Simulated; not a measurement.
# (CdSe)1(MgSe)3 [001] superlattice, started as zinc blende: phonon inputs changed, part 2 of 2

Which inputs matter for the phonons of (CdSe)1(MgSe)3 [001] superlattice, started as zinc blende, and which break the run?

DFT PBEsol, scalar-relativistic, plane waves, PAW.

So far: The structure; Zone-centre response.

The structure was built from a prototype and need not be the compound's stable phase.

## (2) Zone-centre response (continued)

Without the LO-TO term. Patterns of degenerate modes are one choice out of their space. The modes at Γ (shares of kinetic energy by element, %):

```csv
mode,frequency (cm⁻¹),symmetry,Cd %,Mg %,Se %
1,0.0,acoustic,22,15,63
2,0.0,acoustic,22,15,63
3,0.0,acoustic,22,15,63
4,44.3,E,43,10,47
5,44.3,E,43,10,47
6,58.7,E,0,24,76
7,58.7,E,0,24,76
8,70.6,E,2,24,74
9,70.6,E,2,24,74
10,94.3,B2,32,8,60
11,114.7,A1,0,16,84
12,167.0,A1,0,0,100
13,173.1,E,32,0,67
14,173.1,E,32,0,67
15,180.6,B2,44,3,52
16,261.4,E,0,75,25
17,261.4,E,0,75,25
18,265.2,E,0,76,24
19,265.2,E,0,76,24
20,273.9,E,0,76,24
21,273.9,E,0,76,24
22,276.7,B2,1,81,18
23,311.8,B2,0,93,7
24,317.9,A1,0,84,16
```

Displacements in mode 5 (44.3 cm⁻¹), the largest set to 1:
```
Cd1  0.00  1.00  0.00
Mg2  0.05 -0.47  0.00
Mg3  0.00 -0.77  0.00
Mg4 -0.05 -0.47  0.00
Se5  0.60  0.16  0.00
Se6  0.16 -0.61  0.00
Se7 -0.16 -0.61  0.00
Se8 -0.60  0.16  0.00
```

Displacements in mode 20 (273.9 cm⁻¹), the largest set to 1:
```
Cd1  0.00  0.00  0.00
Mg2 -0.77  1.00  0.00
Mg3 -0.01  0.45  0.00
Mg4  0.73  0.97  0.00
Se5  0.29 -0.26  0.00
Se6  0.04 -0.12  0.00
Se7 -0.04 -0.12  0.00
Se8 -0.28 -0.25  0.00
```

Before it was imposed, the acoustic sum rule was missed by 6.1e-5 eV/Å² and the charge sum rule by 0.021 e. Small misses are needed for a sound result but don't prove that mesh and cutoff are converged. The lowest optical mode is real, 44.3 cm⁻¹.

The log warns of the k mesh: “the force constants stand on the 8×8×2 k-mesh, whose period is 10.04 times the interband length at k = (0.0000, 0.0000, 0.0000), direct gap 1.864 eV, under 14: take them and everything formed from them as unconverged”.

## (3) Test: Raman on, field off

The change under test: Raman on, field off. Against the base run the input also has a cap on SCF iterations.

Contents of input.yaml:

```yaml
crystal:
  lattice:
    - [2.9924580906, 2.9924580906, 0.0]
    - [-2.9924580906, 2.9924580906, 0.0]
    - [0.0, 0.0, 11.8967883863]
  atoms:
    - { symbol: Cd, position: [0.0, 0.0, 0.0] }
    - { symbol: Mg, position: [0.5, 0.5, 0.2533824513] }
    - { symbol: Mg, position: [0.0, 0.0, 0.5] }
    - { symbol: Mg, position: [0.5, 0.5, 0.7466175487] }
    - { symbol: Se, position: [0.5, 0.0, 0.1310494162] }
    - { symbol: Se, position: [0.0, 0.5, 0.3766632789] }
    - { symbol: Se, position: [0.5, 0.0, 0.6233367211] }
    - { symbol: Se, position: [0.0, 0.5, 0.8689505838] }
kpoints:
  mp_grid: { grid: [8, 8, 2] }
hamiltonian:
  xc: pbesol
scf:
  occupations: { method: fixed }
  max_iter: 90
output:
  eigenvalues: true
phonons:
  method: dfpt
  dielectric: false
  raman: true
```

Run with:

```bash
$ dft run input.yaml --threads 8 --pin off --max-ram 14336MiB --backend cpu --events-out ev --progress --plain --runs-dir out
```

Numbers of over 12 decimals in the logs are rounded to 6 here.

What it wrote:

```text
Error: invalid value for `phonons.raman`: set without dielectric: true under method: dfpt — Raman tensors are formed of the response to a field; remove raman, or set dielectric: true
```

Run time: 0.02 s. Hardware: 8 threads of Intel Xeon 6975P-C (Granite Rapids), shared host; peak memory 0.037 GiB.

The program refused the input before any cycle.

The program's message: “Error: invalid value for `phonons.raman`: set without dielectric: true under method: dfpt — Raman tensors are formed of the response to a field; remove raman, or set dielectric: true”

The fault put into the input: Raman tensors without the field response.

## (4) What came out

* highest optical mode at the zone centre (no LO-TO term), base: 318 cm⁻¹
* lowest optical zone-centre mode, base: 44.3 cm⁻¹

What this shows: With Raman on, field off the run was refused at the start: Raman tensors without the field response. With the field response the log warns that the k mesh is coarse for the force constants too, so the frequencies may not be converged. The starting cell was built on a prototype and not taken from a measurement, so the phase need not exist. These are harmonic frequencies at zero temperature: anharmonic shifts, linewidths and thermal expansion are left out.

[Logs are printed without paths, hosts, clocks, repeated set-up lines and the standing remarks that a program may print on its own settings, such as how far it seeks lower states.]

[Hosts, paths, dates, database ids (printed as entryN), source tags and the programs' standing remarks are cut or masked in the printed files.]
